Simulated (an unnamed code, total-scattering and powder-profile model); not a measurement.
**Cell from a noisy scan: RbBiCl6**

Simulated profile: kinematic lines, pseudo-Voigt shape with a Gaussian part from the instrument and a Lorentzian part 0.9λ/(D cos θ) + 4ε tan θ from the sample; no absorption or asymmetry.

Set-up: Cu Kα1+Kα2 X-rays, λ = 1.5406 Å (Kα1); 5° to 85° in steps of 0.013°; instrument width H² = U tan²θ + V tan θ + W with U = 0.0142, V = -0.0039, W = 0.00595 deg²; strongest peak 100000 counts, Poisson noise, background 2 % of it at low angle. The phase is pure RbBiCl6. The structure is made up (other elements in a known structure type) and was relaxed with DFT (r2SCAN) in that symmetry; it need not be stable. Peaks picked from the smoothed scan:

```
2θ (°)  height  FWHM (°)
13.246    36.6     0.321
15.305   100.0     0.345
21.710    31.7     0.353
25.507     8.8     0.355
26.657     2.2     0.280
30.890    27.7     0.366
34.646    40.1     0.380
38.075    11.3     0.380
40.473     9.5     0.384
44.250    15.4     0.392
46.405     7.7     0.220
47.079    18.2     0.428
49.799     8.1     0.414
52.410     2.4     0.427
54.932     4.3     0.407
56.782     5.4     0.213
57.371     9.3     0.502
59.746     7.1     0.446
61.509     2.1     0.414
64.336     1.7     0.458
66.578     7.1     0.503
68.765     2.6     0.474
70.397     2.0     0.908
73.075     3.6     0.509
75.155     3.3     0.684
77.257     1.8     0.507
78.809     1.0     0.480
81.413     2.0     0.547
83.416     2.5     0.650
```

Picked widths are read at half the prominence, so those of peaks with close neighbours or at the end of the range are artefacts. Each line has a Kα2 partner, which isn't picked apart here.

Q: What cell do the peaks give, and how far can it be trusted?

On cubic axes (1/d² = (h² + k² + l²)/a²) the peaks free of neighbours at other d are 13.246° = 111, 15.305° = 200, 21.710° = 220, 25.507° = 311, 30.890° = 400, 34.646° = 420, 38.075° = 422, 40.473° = 511, 44.250° = 440, 49.799° = 620, 54.932° = 444, 59.746° = 642, 61.509° = 553+731, 64.336° = 800, 66.578° = 644+820, 68.765° = 660+822, 73.075° = 840, 77.257° = 664. Least squares on the picked positions gives a = 11.5727 Å, r.m.s. 0.0090° in 2θ. The other picked peaks are weak, overlap or lie at the end of the range, and are left out of the fit. Where Kα1 and Kα2 aren't resolved the maximum lies above the Kα1 position, which biases the cell low.

The simulation used a = 11.5786 Å in Fm-3m, with crystallites of 25 nm; 34 lines above 0.2 % of the strongest lie in the range and 29 maxima were picked. The fitted edges miss the true ones by up to 0.0059 Å.

All indices obey h, k, l all odd or all even, so the lattice is face-centred (F). The space group sets no further condition on zones or rows. Absences alone leave F23, Fm-3, F432, F-43m and Fm-3m; intensities must choose among them.

The run (unnamed code, cell relaxation, r2SCAN, RbBiCl6, 8 atoms, k-mesh 5×5×5, cutoff 500 eV) took 27 s on 4 threads of Arm Neoverse V2, shared host.

[Logs are printed without paths, hosts, clocks, repeated set-up lines and the standing remarks that a program may print on its own settings, such as how far it seeks lower states.]

[A formula made up here can match a known compound.]
